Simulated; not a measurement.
## Quasiparticle gap of GaAs (honeycomb monolayer)

How far does one-shot GW move the HSE06 gap of GaAs (honeycomb monolayer)?

Calculated with the unnamed code; HSE06, then G0W0 on it, plane waves, PAW.

## 1. The starting structure

The cell holds 2 atoms: 1 Ga and 1 As. Cell: a = 4.043 Å, b = 4.043 Å, c = 24.400 Å, α = 90.0°, β = 90.0°, γ = 120.0°. Vacuum lies along c.

Coordinates:

```cif
data_structure
_symmetry_space_group_name_H-M 'P 1'
_symmetry_Int_Tables_number 1
_cell_length_a 4.0435
_cell_length_b 4.0435
_cell_length_c 24.4000
_cell_angle_alpha 90.000
_cell_angle_beta 90.000
_cell_angle_gamma 120.000
_cell_volume 345.48
loop_
_atom_site_label
_atom_site_type_symbol
_atom_site_fract_x
_atom_site_fract_y
_atom_site_fract_z
_atom_site_occupancy
Ga1 Ga 0.33333 0.66667 0.48807 1
As2 As 0.66667 0.33333 0.51193 1
```

The structure was relaxed with PBE. The runs that relaxed it are not among those shown. The Coulomb interaction is cut off across the vacuum.

## 2. HSE06 levels on the mesh and at the corners of the zone

HSE06 mixes in a quarter of exact exchange at short range. Exchange couples all pairs of k points, which makes a full band path dear, so levels are read on the mesh and at chosen points.

This step: DFT, HSE06, plane waves, PAW; PAW set soft_1.

Contents of input.yaml:

```yaml
crystal:
  lattice:
    - [4.0434596899, 0.0, 0.0]
    - [-2.021729845, 3.5017388106, 0.0]
    - [0.0, 0.0, 24.4]
  atoms:
    - { symbol: Ga, position: [0.3333333333, 0.6666666667, 0.4880720305] }
    - { symbol: As, position: [0.6666666667, 0.3333333333, 0.5119279695] }
  periodic: [true, true, false]
kpoints:
  mp_grid: { grid: [3, 3, 1] }
  band_path:
    path: [[0.0, 0.0, 0.0], [0.5, 0.0, 0.0], [0.3333333333, 0.3333333333, 0.0]]
    npoints: 1
hamiltonian:
  xc: hse06
  pseudopotentials: { kind: paw, paw: { folder: soft_1 } }
scf:
  occupations: { method: fixed }
  n_extra_bands: 4
  convergence: { dr2_threshold: 1.0e-10 }
output:
  eigenvalues: true
  write_density: true
  write_potential: true
  elf: true
  volumetric_format: npy
```

The run is started by

```bash
$ dft run input.yaml --threads 4 --pin off --max-ram 17510MiB --backend cpu --events-out ev --progress --plain --runs-dir out
```

Numbers of over 12 decimals in the logs are rounded to 6 here.

The log of the run:

```text
scf.n_extra_bands = 4 over 14 filled bands (N_el = 28.0): the run solves 18 bands
Engine: dft, aarch64-unknown-linux-gnu
Pseudopotentials: kind: paw
Pseudopotential: Ga, paw, valence charge 13, recommended cutoff 420 eV (normal), soft_1/Ga.paw
Pseudopotential: As, paw, valence charge 15, recommended cutoff 420 eV (normal), soft_1/As.paw
Functional definition: HSE06
  parameter a = 0.25
  parameter omega = 0.11/bohr
  exchange = pbe_x - a*pbe_x_sr(omega) + a*exact_x_sr(omega)
  correlation = pbe_c
davidson cushion auto → on  (no smearing: the cushion is to keep the highest requested band from converging to the state above it; pin scf.eigensolver.cushion to override)
Crystal: 2 atoms, lattice volume = 345.483 Å³
Basis set: ecut = 420 eV, 6789 PW (Γ)
Bands: 18, of which v1, the nominal top of the filled ones, is band 14 counted from 1 (13 counted from 0)
Symmetry: 6 space group operations
Space group: P3m1 (ITA 156), of the structure as read, at distance tolerance 7.0e-5 Å
k-points: 3 of 9 (time reversal used)
Non-local potential: Ga, projectors of the file, l = 0: 2, l = 1: 2, l = 2: 3, l = 3: 1
Non-local potential: As, projectors of the file, l = 0: 2, l = 1: 2, l = 2: 3, l = 3: 1
PAW form: soft (Blöchl's): semilocal exchange-correlation on the pseudo side does not see the compensation charge
PAW frozen core: Ga, regenerated for the run's functional, and the local potential with it (the file was generated under x = pbe(κ = 0.804, μ = 0.219515), c = pbe(β = 0.066725))
PAW frozen core: As, regenerated for the run's functional, and the local potential with it (the file was generated under x = pbe(κ = 0.804, μ = 0.219515), c = pbe(β = 0.066725))
PAW one-centre angular grid: Ga, 590 points (default); XC on 64 Gauss nodes
PAW one-centre angular grid: As, 590 points (default); XC on 64 Gauss nodes
Initial density: superposition of atomic densities (neutral atoms: chi_scale 0, normalization atom)
Initial wavefunctions: pseudopotential atomic-orbital guess
Functional: x = pbe(κ = 0.804, μ = 0.219515), c = pbe(β = 0.066725), warm-up for x = pbe(κ = 0.804, μ = 0.219515) + 0.25 (exact − pbe) at short range (hse, ω = 0.207870 Å⁻¹), c = pbe(β = 0.066725); HSE06 as pw.x's `hse` composes it (authors' and Libxc's form: `xc: wpbeh`)
iter 1 solved again at ethr=4.83e-3 eV; its pass at ethr=1.00e-1 eV (dr2=1.35e0 eV) is discarded
SCF iter   1: F=—  HF=-8639.065169 eV  |F-HF|=—  |Δ(HF+E_count)|=         —  Δρ=1.57e-2  dr2=1.38e0  ethr=4.83e-3  ⟨swp⟩=8.7  Hψ=323  notcnv=0
preconditioner: auto → none  [insulator: Δε(μ)=1.231 eV  Ē_g=14.269 eV  n_scr=18 (ndim 8)  ℏωp=8.5 eV  f_vac=0.789]
SCF iter   2: F=—  HF=-8638.908822 eV  |F-HF|=—  |Δ(HF+E_count)|=   1.56e-1  Δρ=8.73e-3  dr2=9.51e-1  ethr=4.83e-3  ⟨swp⟩=5.7  Hψ=153  notcnv=0  defer=2
SCF iter   3: F=—  HF=-8638.772245 eV  |F-HF|=—  |Δ(HF+E_count)|=   1.37e-1  Δρ=5.52e-3  dr2=2.29e-1  ethr=3.40e-3  ⟨swp⟩=4.0  Hψ=140  notcnv=0  defer=1
SCF iter   4: F=—  HF=-8638.740572 eV  |F-HF|=—  |Δ(HF+E_count)|=   3.17e-2  Δρ=2.40e-3  dr2=2.62e-2  ethr=8.17e-4  ⟨swp⟩=3.3  Hψ=132  notcnv=0
iter 5 solved again at ethr=3.16e-6 eV; its pass at ethr=9.36e-5 eV (dr2=8.86e-4 eV) is discarded
SCF iter   5: F=—  HF=-8638.738819 eV  |F-HF|=—  |Δ(HF+E_count)|=   1.75e-3  Δρ=7.78e-4  dr2=9.12e-4  ethr=3.16e-6  ⟨swp⟩=4.3  Hψ=341  notcnv=0
SCF iter   6: F=-8638.738969 eV  HF=-8638.738953 eV  |F-HF|=1.59e-5  |Δ(HF+E_count)|=   1.34e-4  Δρ=1.90e-4  dr2=5.80e-5  ethr=3.16e-6  ⟨swp⟩=3.3  Hψ=149  notcnv=0
SCF 1 stopped early in 6 iterations: F = -8638.738969 eV  dr2 = 5.80e-5
  greatest PAW one-centre occupation: 0.999 electrons in one spin orbital (limit 2), on the As atom at site 1 (counted from 0), in its partial waves of l = 2
Initial density: handed on by an earlier stage of this run
Initial wavefunctions: those handed on with the density
Functional: x = pbe(κ = 0.804, μ = 0.219515) + 0.25 (exact − pbe) at short range (hse, ω = 0.207870 Å⁻¹), c = pbe(β = 0.066725); HSE06 as pw.x's `hse` composes it (authors' and Libxc's form: `xc: wpbeh`)
Exchange kernel: α = 0.2500, screened, ω = 0.2079 Å⁻¹, Wigner–Seitz truncation, v(0) = 991.3197 eV·Å³, q-mesh 3×3×1, nearest image of the exchange supercell L = 12.13 Å, pair-density grid 20×20×100, without the augmentation charges, whose exchange is taken in its separable form by FFT convolution over the k-point mesh (sized by the pseudopotential files, 24×24×180 at the most)
Frozen-core exchange: fock
SCF iter   1: F=—  HF=-8640.401427 eV  |F-HF|=—  |Δ(HF+E_count)|=         —  Δρ=5.26e-3  dr2=4.75e-2  ethr=2.07e-6  ⟨swp⟩=13.7  Hψ=356  notcnv=0
preconditioner: auto → none  [insulator: Δε(μ)=1.926 eV  Ē_g=16.815 eV  n_scr=18 (ndim 8)  ℏωp=8.5 eV  f_vac=0.804]
SCF iter   2: F=—  HF=-8640.379504 eV  |F-HF|=—  |Δ(HF+E_count)|=   2.19e-2  Δρ=8.32e-4  dr2=3.15e-3  ethr=2.07e-6  ⟨swp⟩=6.3  Hψ=259  notcnv=0  defer=3
[...]
SCF 2 stopped early in 6 iterations: F = -8640.389035 eV  dr2 = 3.35e-6
hybrid outer 1: dexx = +1.203e-2 eV, tail = 6.76e-5 eV
Exchange kernel: α = 0.2500, screened, ω = 0.2079 Å⁻¹, Wigner–Seitz truncation, v(0) = 991.3197 eV·Å³, q-mesh 3×3×1, nearest image of the exchange supercell L = 12.13 Å, pair-density grid 20×20×100, without the augmentation charges, whose exchange is taken in its separable form by FFT convolution over the k-point mesh (sized by the pseudopotential files, 24×24×180 at the most)
Frozen-core exchange: fock
SCF iter   1: F=—  HF=-8640.389098 eV  |F-HF|=—  |Δ(HF+E_count)|=         —  Δρ=2.72e-5  dr2=2.65e-6  ethr=1.21e-6  ⟨swp⟩=6.0  Hψ=139  notcnv=0
preconditioner: auto → none  [insulator: Δε(μ)=1.982 eV  Ē_g=16.632 eV  n_scr=18 (ndim 8)  ℏωp=8.5 eV  f_vac=0.804]
SCF iter   2: F=—  HF=-8640.389099 eV  |F-HF|=—  |Δ(HF+E_count)|=   1.05e-6  Δρ=1.34e-5  dr2=6.71e-7  ethr=7.61e-9  ⟨swp⟩=5.3  Hψ=225  notcnv=0  defer=1
SCF iter   3: F=—  HF=-8640.389100 eV  |F-HF|=—  |Δ(HF+E_count)|=   1.49e-6  Δρ=4.68e-6  dr2=1.19e-7  ethr=1.54e-9  ⟨swp⟩=5.0  Hψ=192  notcnv=0  defer=1
iter 4 solved again at ethr=3.17e-11 eV; its pass at ethr=3.32e-10 eV (dr2=8.87e-9 eV) is discarded
SCF iter   4: F=—  HF=-8640.389100 eV  |F-HF|=—  |Δ(HF+E_count)|=   4.15e-8  Δρ=1.44e-6  dr2=1.50e-8  ethr=3.17e-11  ⟨swp⟩=4.3  Hψ=281  notcnv=0  defer=1
SCF iter   5: F=—  HF=-8640.389100 eV  |F-HF|=—  |Δ(HF+E_count)|=   3.74e-8  Δρ=9.57e-7  dr2=6.83e-9  ethr=3.09e-11  ⟨swp⟩=5.0  Hψ=186  notcnv=0  defer=1
SCF iter   6: F=—  HF=-8640.389100 eV  |F-HF|=—  |Δ(HF+E_count)|=   3.31e-9  Δρ=1.55e-7  dr2=6.84e-10  ethr=2.09e-11  ⟨swp⟩=3.7  Hψ=153  notcnv=0  defer=1
SCF iter   7: F=—  HF=-8640.389100 eV  |F-HF|=—  |Δ(HF+E_count)|=   4.03e-9  Δρ=3.22e-7  dr2=5.94e-10  ethr=1.00e-12  ⟨swp⟩=10.3  Hψ=248  notcnv=0
SCF iter   8: F=—  HF=-8640.389100 eV  |F-HF|=—  |Δ(HF+E_count)|=  1.60e-10  Δρ=1.11e-7  dr2=2.24e-10  ethr=1.00e-12  ⟨swp⟩=4.3  Hψ=184  notcnv=0
SCF iter   9: F=-8640.389100 eV  HF=-8640.389100 eV  |F-HF|=3.64e-12  |Δ(HF+E_count)|=  7.64e-11  Δρ=3.05e-8  dr2=4.28e-11  ethr=1.00e-12  ⟨swp⟩=3.3  Hψ=135  notcnv=0
SCF 3 converged in 9 iterations: F = -8640.389100 eV  dr2 = 4.28e-11
hybrid outer 2: dexx = +1.969e-6 eV, tail = 5.39e-8 eV, Δε = 3.18e-3 eV (about 1.14e-4 eV left of the loop's levels)
NSCF: frozen V_eff on 3 k-points
WARN: The output density's exchange-correlation potential varies sharply where the density is thin. Do not read a vacuum level from v_tot or v_xc, or from such a field of the output density. On a cell that repeats whose density bears no net charge and no dipole along the vacuum's axis use v_es (v_loc + v_h of the components); under efield.dipole_correction with no amplitude use v_es + v_field, which holds any externa [...]
hybrid SCF converged: 2 outer / 15 inner (+6 warm-up), last move |dexx| = 1.97e-6 eV, tail = 5.39e-8 eV
Stability not checked: this state was not tested for a lower state beside it, because the functional holds exact exchange (a hybrid, or Hartree-Fock), whose exchange loop this test does not read (fock_operator; see scf.lower_state_search)
Free energy (F): -8640.389100 eV
Frozen-core exchange: fock
Harris-Foulkes:  -8640.389100 eV  (|F-HF|=3.64e-12)
Internal energy: -8640.389100 eV  (E = F + TS)
E sigma→0 (E₀):  -8640.389100 eV
Fermi energy:    -5.506356 eV
--- Per-component energies (eV) ---
  E_band       = -741.031613
  E_kinetic    = 205.969008
  E_local      = -30889.975688  (includes V_loc(G=0)·N_el)
  E_nonlocal   = -487.879406
  E_hartree    = 15579.243231
  E_xc         = -106.812562
  E_vxc        = -102.430387  (∫ρ·V_xc dr)
  E_exx        = -108.963347  (= α·E_x^exact, valence–valence)
  E_paw        = -3922.605471  (= ΣΔE_a)
  E_vpaw       = -407.274752  (= ΣTr[D̂ρ^β])
  E_aug_tail   = -0.000217  (compensation charges beyond the density's cutoff)
  E_ewald      = 11091.283338
  E_core_change = -0.647986  (= ΣΔE_core)
  E_smearing   = -0.000000  (= −TS)
  E_closure    = 0.000000  (closes the sum)
  Σ components = -8640.389100   (vs F -8640.389100, Δ=0.00e0)
--- Band table (eV) ---
  k-point 0: bands = [... 10 lower, -17.7021, -8.2009, -5.7308, -5.7308, -3.5235, -1.5897, -0.1935, 0.3198]
  k-point 1: bands = [... 10 lower, -16.6817, -10.7625, -6.9309, -6.6537, -2.5273, -1.6288, 0.4203, 1.1866]
  k-point 2: bands = [... 10 lower, -15.8425, -11.9401, -8.9150, -5.5064, -3.0626, 0.5375, 2.0309, 2.2865]
  the weakly bound empty levels are not read free of the cell's end (exact_exchange)
```

It took 22 s on 4 threads of Arm Neoverse V1, shared host; peak memory 0.96 GiB.

Numbers from this step:

```yaml
gap: 1.983 eV
valence_top_at: K
conduction_bottom_at: Γ
least_direct_gap: 2.207 eV
cell_height: 24.4 Å
thickness_between_outer_atoms: 0.5821 Å
ionisation_potential_top_face: 5.966 eV
electron_affinity_top_face: 3.983 eV
exact_exchange_fraction: 0.25
```

The gap is indirect, with the least direct gap 0.22 eV higher.

Valence density in the ca plane at fractional y = 0.333, with atoms of As within 0.2 Å of it. It is the smooth field of the valence electrons, not physical close to the nuclei.

Ten steps, logarithmic in the rise over the least value, from '0' (0 e/Å³) to '9' (35 e/Å³), each cell a mean:
```
00000000000000000000011110000000000000000000
00000000000000000000113321000000000000000000
00000000000000000000137862100000000000000000
00000000000000000000148972100000000000000000
00000000000000000000126752100000000000000000
00000000000000000000112321000000000000000000
00000000000000000000011110000000000000000000
00000000000000000000011000000000000000000000
00000000000000000000000000000000000000000000
00000000000000000000000000000000000000000000
00000000000000000000011100000000000000000000
```
Columns run along c (16.0 Å, from fractional 0.17 to 0.83 of the cell), rows up along a (4.0 Å). Atoms in or near the plane, at fractional coordinates: As at (0.51, 0.67).

Electrostatic potential energy in the ca plane at fractional y = 0.333, with atoms of As within 0.2 Å of it. With pseudopotentials it is smooth inside the atoms' cores, unlike the true potential.

Ten even steps from '0' (-15 eV) to '9' (1 eV), each cell a mean:
```
99999999999999999998753247899999999999999999
99999999999999999998610003799999999999999999
99999999999999999998306840699999999999999999
99999999999999999997218970599999999999999999
99999999999999999998304720699999999999999999
99999999999999999998620004899999999999999999
99999999999999999998764357999999999999999999
99999999999999999988766678999999999999999999
99999999999999999887655678999999999999999999
99999999999999999887655678999999999999999999
99999999999999999988766678999999999999999999
```
Columns run along c (16.0 Å, from fractional 0.17 to 0.83 of the cell; values clipped at the 3rd and 97th percentile), rows up along a (4.0 Å). Atoms in or near the plane, at fractional coordinates: As at (0.51, 0.67).

[end of part 1 of 2]

[Paths, hosts, dates, memory and timing lines, banners, echoed tables and standing remarks are left out of the program output.]

[Logs are printed without paths, hosts, clocks, repeated set-up lines and the standing remarks that a program may print on its own settings, such as how far it seeks lower states.]

[Runs of the session that timed out or met a known fault of the program may be left out.]

[Cells called generated may have been cut or substituted from an entry of the Crystallography Open Database or the Materials Project.]

[Hosts, paths, dates, database ids (printed as entryN), source tags and the programs' standing remarks are cut or masked in the printed files.]
